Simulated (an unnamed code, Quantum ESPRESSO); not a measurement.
# Band edges of 1T-ZnF2, 1 layer under strain, part 2 of 2

How do the band edges of 1T-ZnF2, 1 layer move against the vacuum when the sheet is stretched?

Quantum ESPRESSO 7.5; plane-wave DFT, PBE, GBRV ultrasoft pseudopotentials; geometry by the unnamed code with PAW datasets.

So far: The starting structure; Geometry from the unnamed code.

### Step 3. The script

Under ESM bc1 levels count from the vacuum, or from the mean of the two vacuum levels where the sheet has a dipole, so band edges at unlike strains can be compared.

Level of this step: plane-wave DFT, PBE, GBRV ultrasoft pseudopotentials (Quantum ESPRESSO 7.5).

run.py reads:

```python
import json
import numpy as np
from ase import Atoms
from ase.calculators.espresso import Espresso, EspressoProfile

profile = EspressoProfile(command='mpirun -n 2 pw.x -nk 2', pseudo_dir='../pseudo')
pseudopotentials = {'F': 'f_pbe_v1.4.uspp.F.UPF', 'Zn': 'zn_pbe_v1.uspp.F.UPF'}
system = {'ecutwfc': 40, 'ecutrho': 200, 'occupations': 'smearing', 'smearing': 'fd', 'degauss': 0.002}


def calculator(name, kpts, **extra):
    data = dict(control=dict(tprnfor=True, verbosity='high', disk_io='none'),
                system=system | extra,
                electrons=dict(conv_thr=1e-09, mixing_beta=0.4, mixing_mode='plain',
                               electron_maxstep=100))
    return Espresso(profile=profile, directory=name, pseudopotentials=pseudopotentials, kpts=kpts, input_data=data)


def centre(atoms):
    z = atoms.positions[:, 2]
    atoms.positions[:, 2] -= (z.max() + z.min()) / 2  # ESM wants the slab about z = 0
    return atoms

sheet = Atoms(
    ['F', 'Zn', 'F'],
    scaled_positions=[
        [0.6666666667, 0.3333333333, 0.4426886354],
        [0.0000000000, 0.0000000000, 0.4999999942],
        [0.3333333333, 0.6666666667, 0.5573113704]],
    cell=[
        [3.176083015420, 0.000000000000, 0.000000000000],
        [-1.588041507710, 2.750568575882, 0.000000000000],
        [0.000000000000, 0.000000000000, 17.074865154400]],
    pbc=True)

rows = []
for strain in [-0.03, -0.015, 0.0, 0.015, 0.03]:
    atoms = sheet.copy()
    atoms.set_cell(sheet.cell.array * [[1 + strain], [1 + strain], [1]], scale_atoms=True)
    atoms = centre(atoms)
    atoms.calc = calculator(f's{strain:+.3f}', (18, 18, 1), assume_isolated='esm', esm_bc='bc1', nbnd=21)
    energy = atoms.get_potential_energy()
    levels = np.array([atoms.calc.get_eigenvalues(kpt=i) for i in range(len(atoms.calc.get_ibz_k_points()))])
    top, bottom = levels[:, 16].max(), levels[:, 17].min()
    direct = (levels[:, 17] - levels[:, 16]).min()
    rows.append([strain, energy, top, bottom, direct])
    print(f'strain {strain:+.3f}: E = {energy:.5f} eV, valence top {top:.3f}, conduction bottom {bottom:.3f}, '
          f'gap {bottom - top:.3f}, least direct gap {direct:.3f} eV')

x, energy, top, bottom, direct = np.array(rows).T
area = np.linalg.norm(np.cross(*sheet.cell[:2]))
stiffness = np.polyfit(x, energy, 2)[0] / area * 16.0218  # C11 + C12, heights clamped
print(f'valence and conduction edges move by {np.polyfit(x, top, 1)[0]:.2f} and {np.polyfit(x, bottom, 1)[0]:.2f} eV per unit biaxial strain')
print(f'C11 + C12 with clamped heights: {stiffness:.1f} N/m')
json.dump(dict(rows=rows, stiffness=stiffness), open('result.json', 'w'))
```

Run with:

```bash
$ OMP_NUM_THREADS=1 python run.py
```

What it wrote:

```text
strain -0.030: E = -7604.97745 eV, valence top -8.887, conduction bottom -4.188, gap 4.699, least direct gap 4.699 eV
strain -0.015: E = -7605.02992 eV, valence top -8.991, conduction bottom -4.374, gap 4.617, least direct gap 4.617 eV
strain +0.000: E = -7605.04892 eV, valence top -9.087, conduction bottom -4.552, gap 4.535, least direct gap 4.535 eV
strain +0.015: E = -7605.03822 eV, valence top -9.174, conduction bottom -4.723, gap 4.451, least direct gap 4.451 eV
strain +0.030: E = -7605.00136 eV, valence top -9.243, conduction bottom -4.886, gap 4.357, least direct gap 4.366 eV
valence and conduction edges move by -5.96 and -11.63 eV per unit biaxial strain
C11 + C12 with clamped heights: 121.3 N/m
```

The input that ASE wrote for the first run, and its log:

```
&CONTROL
   verbosity        = 'high'
   tprnfor          = .true.
   disk_io          = 'none'
   pseudo_dir       = '../pseudo'
/
&SYSTEM
   nbnd             = 21
   ecutwfc          = 40
   ecutrho          = 200
   occupations      = 'smearing'
   degauss          = 0.002
   smearing         = 'fd'
   assume_isolated  = 'esm'
   esm_bc           = 'bc1'
   ntyp             = 2
   nat              = 3
   ibrav            = 0
/
&ELECTRONS
   electron_maxstep = 100
   conv_thr         = 1e-09
   mixing_mode      = 'plain'
   mixing_beta      = 0.4
/
&IONS
/
&CELL
/
&FCP
/
&RISM
/
ATOMIC_SPECIES
F 18.998403163 f_pbe_v1.4.uspp.F.UPF
Zn 65.38 zn_pbe_v1.uspp.F.UPF

K_POINTS automatic
18 18 1  0 0 0

CELL_PARAMETERS angstrom
3.08080052495740 0.00000000000000 0.00000000000000
-1.54040026247870 2.66805151860554 0.00000000000000
0.00000000000000 0.00000000000000 17.07486515440000

ATOMIC_POSITIONS angstrom
F 1.5404002626 0.8893505061 -0.9785838719  
Zn 0.0000000000 0.0000000000 -0.0000001486  
F -0.0000000002 1.7787010125 0.9785838719
```

```text
Program PWSCF v.7.5 starts
[citation notice left out]

     Parallel version (MPI & OpenMP), running on       2 processor cores
     Number of MPI processes:                 2
     Threads/MPI process:                     1

     MPI processes distributed on     1 nodes
[... 1 line left out ...]

Warning: card &CELL ignored
Warning: card &FCP ignored
Warning: card &RISM ignored

     Current dimensions of program PWSCF are:
     Max number of different atomic species (ntypx) = 10
     Max number of k-points (npk) =  40000
     Max angular momentum in pseudopotentials (lmaxx) =  4
     Message from routine setup:
     using ibrav=0 with symmetry is DISCOURAGED, use correct ibrav instead

     K-points division:     npool     =       2
     Subspace diagonalization in iterative solution of the eigenvalue problem:
     a serial algorithm will be used

     G-vector sticks info
     --------------------
     sticks:   dense  smooth     PW     G-vecs:    dense   smooth      PW
     Sum         463     379    121                45163    32415    5653

     Using Slab Decomposition

     bravais-lattice index     =            0
     lattice parameter (alat)  =       5.8219  a.u.
     unit-cell volume          =     947.1345 (a.u.)^3
     number of atoms/cell      =            3
     number of atomic types    =            2
     number of electrons       =        34.00
     number of Kohn-Sham states=           21
     kinetic-energy cutoff     =      40.0000  Ry
     charge density cutoff     =     200.0000  Ry
     scf convergence threshold =      1.0E-09
     mixing beta               =       0.4000
     number of iterations used =            8  plain     mixing
     Exchange-correlation= SLA  PW   PBE  PBE
                           (   1   4   3   4   0   0   0)

     Effective Screening Medium Method
     =================================
     Boundary Conditions: Vacuum-Slab-Vacuum
     total charge in unit cell        =   0.0000
     grid points for fit at edges     =        4

[... 10 lines left out ...]
     PseudoPot. # 1 for F  read from file:
     ../pseudo/f_pbe_v1.4.uspp.F.UPF
     Pseudo is Ultrasoft, Zval =  7.0
     Generated by new atomic code, or converted to UPF format
     Using radial grid of  799 points,  4 beta functions with:
                l(1) =   0
                l(2) =   0
                l(3) =   1
                l(4) =   1
     Q(r) pseudized with  8 coefficients,  rinner =    0.950   0.950   0.950

     PseudoPot. # 2 for Zn read from file:
     ../pseudo/zn_pbe_v1.uspp.F.UPF
     Pseudo is Ultrasoft, Zval = 20.0
     Generated by new atomic code, or converted to UPF format
     Using radial grid of  943 points,  6 beta functions with:
                l(1) =   0
                l(2) =   0
                l(3) =   1
                l(4) =   1
                l(5) =   2
                l(6) =   2
[... 597 lines left out ...]

          k = 0.0000 0.0000 0.0000 (  3983 PWs)   bands (ev):

  -130.6893 -84.9256 -84.8958 -84.8958 -30.4436 -29.5953 -13.4988 -13.4988
   -13.4798 -11.7591 -11.7591 -10.6914 -10.6391 -10.6391 -10.3992  -8.8872
    -8.8872  -4.1878  -1.1172  -0.4696   0.4119

     occupation numbers
     1.0000   1.0000   1.0000   1.0000   1.0000   1.0000   1.0000   1.0000
     1.0000   1.0000   1.0000   1.0000   1.0000   1.0000   1.0000   1.0000
     1.0000   0.0000   0.0000   0.0000   0.0000

[... 288 lines left out ...]

     the Fermi energy is    -7.7424 ev

!    total energy              =    -558.95558211 Ry
     estimated scf accuracy    <          2.4E-11 Ry
     smearing contrib. (-TS)   =       0.00000000 Ry
     internal energy E=F+TS    =    -558.95558211 Ry

     The total energy is F=E-TS. E is the sum of the following terms:
     one-electron contribution =     377.68892982 Ry
     hartree contribution      =    -191.00434380 Ry
     xc contribution           =     -61.11201433 Ry
     ewald contribution        =    -684.52815381 Ry

     convergence has been achieved in  20 iterations

     Forces acting on atoms (cartesian axes, Ry/au):

     atom    1 type  1   force =    -0.00000000   -0.00000000   -0.02000424
     atom    2 type  2   force =     0.00000000    0.00000000    0.00000000
     atom    3 type  1   force =    -0.00000000   -0.00000000    0.02000424
     The non-local contrib.  to forces
     atom    1 type  1   force =     0.00000000    0.00000000    0.87649686
     atom    2 type  2   force =     0.00000000   -0.00000000    0.00000000
     atom    3 type  1   force =     0.00000000    0.00000000   -0.87649686
     The ionic contribution  to forces
     atom    1 type  1   force =    -0.00000000    0.00000000  -66.79368281
     atom    2 type  2   force =    -0.00000000   -0.00000000   -0.00000773
     atom    3 type  1   force =     0.00000000   -0.00000000   66.79369054
     The local contribution  to forces
     atom    1 type  1   force =    -0.00000001    0.00000001   65.89718260
     atom    2 type  2   force =     0.00000000    0.00000000    0.00021079
     atom    3 type  1   force =     0.00000002   -0.00000001  -65.89717912
     The core correction contribution to forces
     atom    1 type  1   force =     0.00000000    0.00000000    0.00000000
     atom    2 type  2   force =     0.00000000    0.00000000    0.00000000
     atom    3 type  1   force =     0.00000000    0.00000000    0.00000000
     The Hubbard contrib.    to forces
     atom    1 type  1   force =     0.00000000    0.00000000    0.00000000
     atom    2 type  2   force =     0.00000000    0.00000000    0.00000000
     atom    3 type  1   force =     0.00000000    0.00000000    0.00000000
     The SCF correction term to forces
     atom    1 type  1   force =     0.00000000   -0.00000000    0.00000472
     atom    2 type  2   force =     0.00000000   -0.00000000   -0.00000000
     atom    3 type  1   force =    -0.00000000    0.00000000   -0.00000472

     Total force =     0.028290     Total SCF correction =     0.000007
     Message from routine punch:
     Nothing written, as per user request (disk_io='none')

[... 1 line left out ...]

[... 1 line left out ...]

[... 1 line left out ...]

[... 3 lines left out ...]

[... 1 line left out ...]

[... 2 lines left out ...]

[... 1 line left out ...]

[... 1 line left out ...]

=------------------------------------------------------------------------------=
   JOB DONE.
=------------------------------------------------------------------------------=
```

Numbers from this step:

```
biaxial stiffness : 121.3 N/m
```

Band edge from the vacuum level against biaxial strain:

| biaxial strain (%) | valence top (eV) | conduction bottom (eV) |
| --- | --- | --- |
| -3.00 | -8.89 | -4.19 |
| -1.50 | -8.99 | -4.37 |
| 0.00 | -9.09 | -4.55 |
| 1.50 | -9.17 | -4.72 |
| 3.00 | -9.24 | -4.89 |

Table of gap by biaxial strain:

| biaxial strain (%) | on the mesh (eV) | least direct (eV) |
| --- | --- | --- |
| -3.00 | 4.70 | 4.70 |
| -1.50 | 4.62 | 4.62 |
| 0.00 | 4.53 | 4.53 |
| 1.50 | 4.45 | 4.45 |
| 3.00 | 4.36 | 4.37 |

Table of energy over the lowest by biaxial strain:

| biaxial strain (%) | energy over the lowest (meV) |
| --- | --- |
| -3.00 | 71.5 |
| -1.50 | 19.0 |
| 0.00 | 0 |
| 1.50 | 10.7 |
| 3.00 | 47.6 |

### Step 4. Running the series: PBE, SSSP efficiency

Level of this step: plane-wave DFT, PBE, SSSP efficiency pseudopotentials (Quantum ESPRESSO 7.5).

run.py, as its differences from the input of step 3:

```diff
@@ -6,4 +6,4 @@
 profile = EspressoProfile(command='mpirun -n 2 pw.x -nk 2', pseudo_dir='../pseudo')
-pseudopotentials = {'F': 'f_pbe_v1.4.uspp.F.UPF', 'Zn': 'zn_pbe_v1.uspp.F.UPF'}
-system = {'ecutwfc': 40, 'ecutrho': 200, 'occupations': 'smearing', 'smearing': 'fd', 'degauss': 0.002}
+pseudopotentials = {'F': 'f_pbe_v1.4.uspp.F.UPF', 'Zn': 'Zn_pbe_v1.uspp.F.UPF'}
+system = {'ecutwfc': 45, 'ecutrho': 360, 'occupations': 'smearing', 'smearing': 'fd', 'degauss': 0.002}
```

Run with:

```bash
$ OMP_NUM_THREADS=1 python run.py
```

What it wrote:

```text
strain -0.030: E = -7604.99106 eV, valence top -8.889, conduction bottom -4.188, gap 4.701, least direct gap 4.701 eV
strain -0.015: E = -7605.04344 eV, valence top -8.992, conduction bottom -4.374, gap 4.619, least direct gap 4.619 eV
strain +0.000: E = -7605.06232 eV, valence top -9.088, conduction bottom -4.552, gap 4.536, least direct gap 4.536 eV
strain +0.015: E = -7605.05152 eV, valence top -9.175, conduction bottom -4.722, gap 4.453, least direct gap 4.453 eV
strain +0.030: E = -7605.01445 eV, valence top -9.244, conduction bottom -4.885, gap 4.359, least direct gap 4.368 eV
valence and conduction edges move by -5.95 and -11.62 eV per unit biaxial strain
C11 + C12 with clamped heights: 121.4 N/m
```

This step gave:

```
biaxial stiffness : 121.4 N/m
```

Band edge from the vacuum level against biaxial strain:

| biaxial strain (%) | valence top (eV) | conduction bottom (eV) |
| --- | --- | --- |
| -3.00 | -8.89 | -4.19 |
| -1.50 | -8.99 | -4.37 |
| 0.00 | -9.09 | -4.55 |
| 1.50 | -9.17 | -4.72 |
| 3.00 | -9.24 | -4.88 |

Gap against biaxial strain:

| biaxial strain (%) | on the mesh (eV) | least direct (eV) |
| --- | --- | --- |
| -3.00 | 4.70 | 4.70 |
| -1.50 | 4.62 | 4.62 |
| 0.00 | 4.54 | 4.54 |
| 1.50 | 4.45 | 4.45 |
| 3.00 | 4.36 | 4.37 |

Table of energy over the lowest by biaxial strain:

| biaxial strain (%) | energy over the lowest (meV) |
| --- | --- |
| -3.00 | 71.3 |
| -1.50 | 18.9 |
| 0.00 | 0 |
| 1.50 | 10.8 |
| 3.00 | 47.9 |

### Step 5. By hand

Under equal strain ε in the plane, E = A (C11 + C12) ε². From the points at ±1.5 %: d²E/dε² = (19.00 + 10.70 − 2 × 0.00) meV / 0.015² = 132 eV, and 132/(2 × 8.736 Å²) × 16.02 = 121 N/m.

### Step 6. What came out

| Quantity | Value |
| --- | --- |
| C11 + C12, heights clamped, PBE, GBRV ultrasoft | 121 N/m |
| gap on the mesh at zero strain, PBE, GBRV ultrasoft | 4.53 eV |
| valence top below the vacuum at zero strain, PBE, GBRV ultrasoft | 9.09 eV |
| shift of the valence top per unit biaxial strain, PBE, GBRV ultrasoft | -6.0 eV |
| shift of the conduction bottom per unit biaxial strain, PBE, GBRV ultrasoft | -11.6 eV |
| C11 + C12, heights clamped, PBE, SSSP efficiency | 121 N/m |
| gap on the mesh at zero strain, PBE, SSSP efficiency | 4.54 eV |
| valence top below the vacuum at zero strain, PBE, SSSP efficiency | 9.09 eV |
| shift of the valence top per unit biaxial strain, PBE, SSSP efficiency | -5.9 eV |
| shift of the conduction bottom per unit biaxial strain, PBE, SSSP efficiency | -11.6 eV |

**Reading.** The sheet's biaxial stiffness comes to 121 N/m and its gap at zero strain to 4.53 eV (PBE, GBRV ultrasoft). From −3 % to +3 % the gap on the mesh goes from 4.70 to 4.36 eV; it is direct at some strains and indirect at others. Heights are clamped under strain, which makes a sheet with several atomic planes too stiff. Semilocal gaps are too small.

[Logs are printed without paths, hosts, clocks, repeated set-up lines and the standing remarks that a program may print on its own settings, such as how far it seeks lower states.]

[Hosts, paths, dates, database ids (printed as entryN), source tags and the programs' standing remarks are cut or masked in the printed files.]

[Maps of the electrostatic potential energy from the unnamed code leave out the sawtooth potential of an applied field or a dipole correction, so their vacuum need not be flat; planar profiles and work functions include it.]
